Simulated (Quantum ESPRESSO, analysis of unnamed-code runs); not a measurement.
# P_Al in AlP (F-43m): configuration coordinates (+1/0) (Quantum ESPRESSO), part 2 of 2

How strongly does a change of charge (+1/0) at P_Al couple to the lattice of AlP (F-43m)? Model: a cell of 64 host atoms with 1 Al taken out and 1 P put in.

Quantum ESPRESSO 7.5; Quantum ESPRESSO plane-wave DFT, LDA, GBRV 1.5 LDA potentials; two charge states of a defect supercell and the line between their minima.

So far: The starting structure; Relaxation at charge +1.

### Step 3. Relaxation at charge 0

Level of this step: Quantum ESPRESSO plane-wave DFT, LDA, GBRV 1.5 LDA potentials; relaxation of all atoms of a defect supercell at fixed charge in a uniform background (Quantum ESPRESSO).

The state with one electron more starts from the ideal cell with other random displacements.

pw.in

```
&CONTROL
  calculation = 'relax'
  prefix = 'pwscf'
  outdir = './tmp'
  pseudo_dir = './pseudo'
  tprnfor = .true.
  disk_io = 'low'
  nstep = 90
  forc_conv_thr = 0.00047
  etot_conv_thr = 0.0001
/
&SYSTEM
  ibrav = 0
  A = 10.86466025
  nat = 64
  ntyp = 2
  ecutwfc = 45
  ecutrho = 360
  nbnd = 137
  occupations = 'smearing'
  smearing = 'fd'
  degauss = 0.00073499
  nosym = .true.
/
&ELECTRONS
  conv_thr = 6d-08
  electron_maxstep = 100
  mixing_beta = 0.5
/
&IONS
  ion_dynamics = 'bfgs'
/
ATOMIC_SPECIES
Al    26.9815 al_lda_v1.uspp.F.UPF
P     30.9738 p_lda_v1.5.uspp.F.UPF
CELL_PARAMETERS alat
   1.0000000003    0.0000000000    0.0000000000
   0.0000000000    0.0000000000   -1.0000000003
   0.0000000000    1.0000000003    0.0000000000
ATOMIC_POSITIONS alat
Al    -0.0027880441    0.0003882884   -0.0011223655
Al     0.0009782929    0.2502914506   -0.2500159816
[... 5 atom lines left out ...]
P      0.3733817441    0.3754968261   -0.3756180520
[... 22 atom lines left out ...]
P      0.3749803205    0.6225397017   -0.6247055162
[... 12 atom lines left out ...]
Al     0.7483243937    0.4993375205   -0.2513621075
[... 1 atom line left out ...]
P      0.6239019113    0.6272310695   -0.3754566423
[... 6 atom lines left out ...]
P      0.6255249937    0.3774057846   -0.6254041656
[... 3 atom lines left out ...]
P      0.5021161741    0.5018782124   -0.4991370946
[... 6 atom lines left out ...]
P      0.8755215926    0.8763587956   -0.8755425373
K_POINTS gamma
```

On the command line:

```sh
OMP_NUM_THREADS=1 mpirun -n 4 pw.x -in pw.in > pw.out
```

What it wrote:

```text
[shortened: banners, details of potentials and solvers, and blank lines are left out]
[banner, memory and clock lines left out]
     gamma-point specific algorithms are used
     bravais-lattice index     =            0
     lattice parameter (alat)  =      20.5312  a.u.
     unit-cell volume          =    8654.5612 (a.u.)^3
     number of atoms/cell      =           64
     number of atomic types    =            2
     number of electrons       =       258.00
     number of Kohn-Sham states=          137
     kinetic-energy cutoff     =      45.0000  Ry
     charge density cutoff     =     360.0000  Ry
     scf convergence threshold =      6.0E-08
     mixing beta               =       0.5000
     number of iterations used =            8  plain     mixing
     energy convergence thresh.=      1.0E-04
     force convergence thresh. =      4.7E-04
     Exchange-correlation=  SLA  PZ   NOGX NOGC
                           (   1   1   0   0   0   0   0)
     nstep                     =           90
     crystal axes: (cart. coord. in units of alat)
               a(1) = (   1.000000   0.000000   0.000000 )
               a(2) = (   0.000000   0.000000  -1.000000 )
               a(3) = (   0.000000   1.000000   0.000000 )
     PseudoPot. # 1 for Al read from file:
     al_lda_v1.uspp.F.UPF
     Pseudo is Ultrasoft + core correction, Zval =  3.0
[...]
PseudoPot. # 2 for P  read from file:
     p_lda_v1.5.uspp.F.UPF
     Pseudo is Ultrasoft + core correction, Zval =  5.0
[...]
atomic species   valence    mass     pseudopotential
     Al                3.00    26.98150     Al( 1.00)
[...]
Total force =     0.002564     Total SCF correction =     0.000029
[...]
number of scf cycles    =  15
     number of bfgs steps    =  14
     energy             old  =    -721.8587636406 Ry
     energy             new  =    -721.8587812555 Ry
     CASE: energy            _new < energy            _old
     new trust radius        =       0.0034115298 bohr
[...]
ATOMIC_POSITIONS (alat)
Al               0.0000286155        0.0000402468        0.0000165773
[...]
Self-consistent Calculation
     iteration #  1     ecut=    45.00 Ry     beta= 0.50
     total energy              =    -721.85879100 Ry
     estimated scf accuracy    <       0.00000690 Ry
     iteration #  2     ecut=    45.00 Ry     beta= 0.50
[...]
total energy              =    -721.85879253 Ry
     estimated scf accuracy    <          1.2E-09 Ry
     iteration #  8     ecut=    45.00 Ry     beta= 0.50
[...]
k = 0.0000 0.0000 0.0000 ( 21934 PWs)   bands (ev):
    -7.2657  -6.3870  -5.7308  -5.7294  -5.7285  -5.6723  -5.6709  -5.3563
[...]
the Fermi energy is     6.1221 ev
!    total energy              =    -721.85879253 Ry
     estimated scf accuracy    <          3.0E-10 Ry
[...]
convergence has been achieved in   8 iterations
     Forces acting on atoms (cartesian axes, Ry/au):
     atom    1 type  1   force =     0.00005419    0.00009619    0.00003587
[...]
Total force =     0.002208     Total SCF correction =     0.000034
[...]
bfgs converged in  16 scf cycles and  15 bfgs steps
[...]
End of BFGS Geometry Optimization
     Final energy             =    -721.8587925334 Ry
[...]
ATOMIC_POSITIONS (alat)
Al               0.0000286155        0.0000402468        0.0000165773
```

The steps of the relaxation:

```tsv
step	energy less that of the first step (eV)
0	0.0000
1	-0.1176
2	-0.1891
3	-0.2072
4	-0.2103
5	-0.2134
6	-0.2167
7	-0.2198
8	-0.2212
9	-0.2221
10	-0.2230
11	-0.2234
12	-0.2236
13	-0.2239
14	-0.2241
15	-0.2243
```

The atoms that moved most (Å):

```tsv
atom	dx	dy	dz	length
P54	0.037	0.028	0.012	0.047
P40	0.010	-0.032	-0.033	0.047
P61	-0.005	-0.007	-0.041	0.042
Al10	-0.040	-0.001	0.008	0.041
P7	-0.001	0.018	-0.036	0.040
Al52	0.005	0.037	-0.015	0.040
Al4	0.005	0.011	0.036	0.038
P55	0.020	-0.028	0.014	0.037
```

Levels next to the filling edge at the end (bands from 1, the run's own zero):

```tsv
spin	band	energy (eV)	filled by count
both	125	4.254	yes
both	126	5.013	yes
both	127	5.013	yes
both	128	5.013	yes
both	129	5.916	yes
both	130	6.340	no
both	131	6.340	no
both	132	6.340	no
both	133	7.323	no
both	134	7.323	no
```

From the first step to the last the energy fell by 0.224 eV, and the largest move was 0.047 Å (P54 and 1 other atom alike).

### Step 4. Single points along the line

The straight line between the two minima reduces the change of structure to one coordinate; points past both ends test how harmonic the wells are.

R(λ) = R₀ + λ (R₁ − R₀), centre of mass held: λ = 0 is the minimum of charge 0, λ = 1 that of charge +1. One of the runs, charge +1 at λ = 0:

pw.in

```
&CONTROL
  calculation = 'scf'
  prefix = 'pwscf'
  outdir = './tmp'
  pseudo_dir = './pseudo'
  tprnfor = .true.
  disk_io = 'low'
/
&SYSTEM
  ibrav = 0
  A = 10.86466025
  nat = 64
  ntyp = 2
  ecutwfc = 45
  ecutrho = 360
  nbnd = 137
  occupations = 'smearing'
  smearing = 'fd'
  degauss = 0.00073499
  nspin = 2
  starting_magnetization(1) = 0.1667
  starting_magnetization(2) = 0.1
  tot_magnetization = 1
  tot_charge = 1
  nosym = .true.
/
&ELECTRONS
  conv_thr = 6d-08
  electron_maxstep = 100
  mixing_beta = 0.3
  startingpot = 'file'
  startingwfc = 'file'
/
ATOMIC_SPECIES
Al    26.9815 al_lda_v1.uspp.F.UPF
P     30.9738 p_lda_v1.5.uspp.F.UPF
CELL_PARAMETERS alat
   1.0000000003    0.0000000000    0.0000000000
   0.0000000000    0.0000000000   -1.0000000003
   0.0000000000    1.0000000003    0.0000000000
ATOMIC_POSITIONS alat
Al     0.0000286155    0.0000402468    0.0000165773
Al     0.0005021304    0.2501147997   -0.2499741686
[... 5 atom lines left out ...]
P      0.3736738732    0.3738330434   -0.3740173749
[... 18 atom lines left out ...]
Al     0.2504433950    0.7497284065   -0.4990973014
[... 3 atom lines left out ...]
P      0.3746778583    0.6254634682   -0.6255769634
[... 14 atom lines left out ...]
P      0.6261436617    0.6263445661   -0.3741507276
[... 6 atom lines left out ...]
P      0.6259240532    0.3744734816   -0.6261297600
[... 3 atom lines left out ...]
P      0.5001605008    0.4998813974   -0.4997667556
[... 6 atom lines left out ...]
P      0.8749723363    0.8750191778   -0.8748104080
K_POINTS gamma
```

What it wrote:

```text
[shortened: banners, details of potentials and solvers, and blank lines are left out]
[banner, memory and clock lines left out]
     gamma-point specific algorithms are used
     bravais-lattice index     =            0
     lattice parameter (alat)  =      20.5312  a.u.
     unit-cell volume          =    8654.5612 (a.u.)^3
     number of atoms/cell      =           64
     number of atomic types    =            2
     number of electrons       =       257.00 (up: 129.00, down: 128.00)
     number of Kohn-Sham states=          137
     kinetic-energy cutoff     =      45.0000  Ry
     charge density cutoff     =     360.0000  Ry
     scf convergence threshold =      6.0E-08
     mixing beta               =       0.3000
     number of iterations used =            8  plain     mixing
     Exchange-correlation=  SLA  PZ   NOGX NOGC
                           (   1   1   0   0   0   0   0)
     crystal axes: (cart. coord. in units of alat)
[...]
total energy              =    -721.82361329 Ry
     estimated scf accuracy    <       1.93473461 Ry
     total magnetization       =     1.00 Bohr mag/cell
[...]
iteration # 13     ecut=    45.00 Ry     beta= 0.30
[...]
k = 0.0000 0.0000 0.0000 ( 21934 PWs)   bands (ev):
    -7.7308  -6.3812  -5.8380  -5.8370  -5.8363  -5.6363  -5.6349  -5.2960
[...]
k = 0.0000 0.0000 0.0000 ( 21934 PWs)   bands (ev):
    -7.6146  -6.3695  -5.7912  -5.7899  -5.7890  -5.6318  -5.6305  -5.2907
[...]
the spin up/dw Fermi energies are     6.0040    5.2884 ev
!    total energy              =    -722.28622563 Ry
     estimated scf accuracy    <          7.3E-09 Ry
[...]
total magnetization       =     1.00 Bohr mag/cell
     absolute magnetization    =     1.05 Bohr mag/cell
     convergence has been achieved in  13 iterations
     Forces acting on atoms (cartesian axes, Ry/au):
     atom    1 type  1   force =     0.00005301    0.00009737    0.00003507
[...]
Total force =     0.076536     Total SCF correction =     0.000102
```

Energies over each state's relaxed minimum (eV):

```tsv
λ	Q (amu½ Å)	charge +1	charge 0
-0.5	-0.498	0.3393	0.0370
0	0.000	0.1518	0.0000
0.33	0.329	0.0683	0.0163
0.67	0.667	0.0164	0.0671
1	0.996	0.0000	0.1493
1.5	1.494	0.0416	0.3277 *
```

A star marks a point with partly filled levels or a much changed spin density, which may lie on another state.

### Step 5. Configuration-coordinate diagram

Each curve is fitted by a parabola E = ½ Ω² Q² through its minimum; S = relaxation energy / ħΩ. Starred points are left out of the fits.

ΔQ = 0.996 amu½ Å, ΔR = 0.181 Å, modal mass 30.1 amu.

```tsv
state	ħΩ (meV)	relaxation energy (eV)	S	largest miss (meV)
charge +1	35.7	0.152	4.25	3.8
charge 0	35.5	0.149	4.21	0.3
```

### Step 6. Summary of results

| Property | Result |
| --- | --- |
| ΔQ | 1.00 amu½ Å |
| relaxation energy of charge plus 1 | 0.15 eV |
| relaxation energy of charge 0 | 0.15 eV |
| Huang–Rhys factor of charge 0 | 4.2 |

In words: The change of charge moves the atoms by ΔQ = 1.00 amu½ Å, and the cell's lattice takes up 0.15 eV (charge +1) and 0.15 eV (charge 0). From the minimum of charge 0 to that of charge +1 the largest moves are 0.07 to 0.08 Å, by 4 P atoms, 2.4 Å from the defect's centre. These are differences at fixed charge from uncorrected cell energies; ions beyond the cell can't answer, so in an ionic host they are too small. No level is placed here, since that needs the host's edges and a correction. Limits: one start from small random displacements, which can miss a deeper distorted minimum; one cell of 64 atoms at the zone centre, images 10.9 Å apart; that one point can miss the host's band edges, so a level near an edge may be bound by the sampling alone; LDA makes the gap too small and tends to spread out bound carriers.

[Logs are printed without paths, hosts, clocks, repeated set-up lines and the standing remarks that a program may print on its own settings, such as how far it seeks lower states.]

[Hosts, paths, dates, database ids (printed as entryN), source tags and the programs' standing remarks are cut or masked in the printed files.]
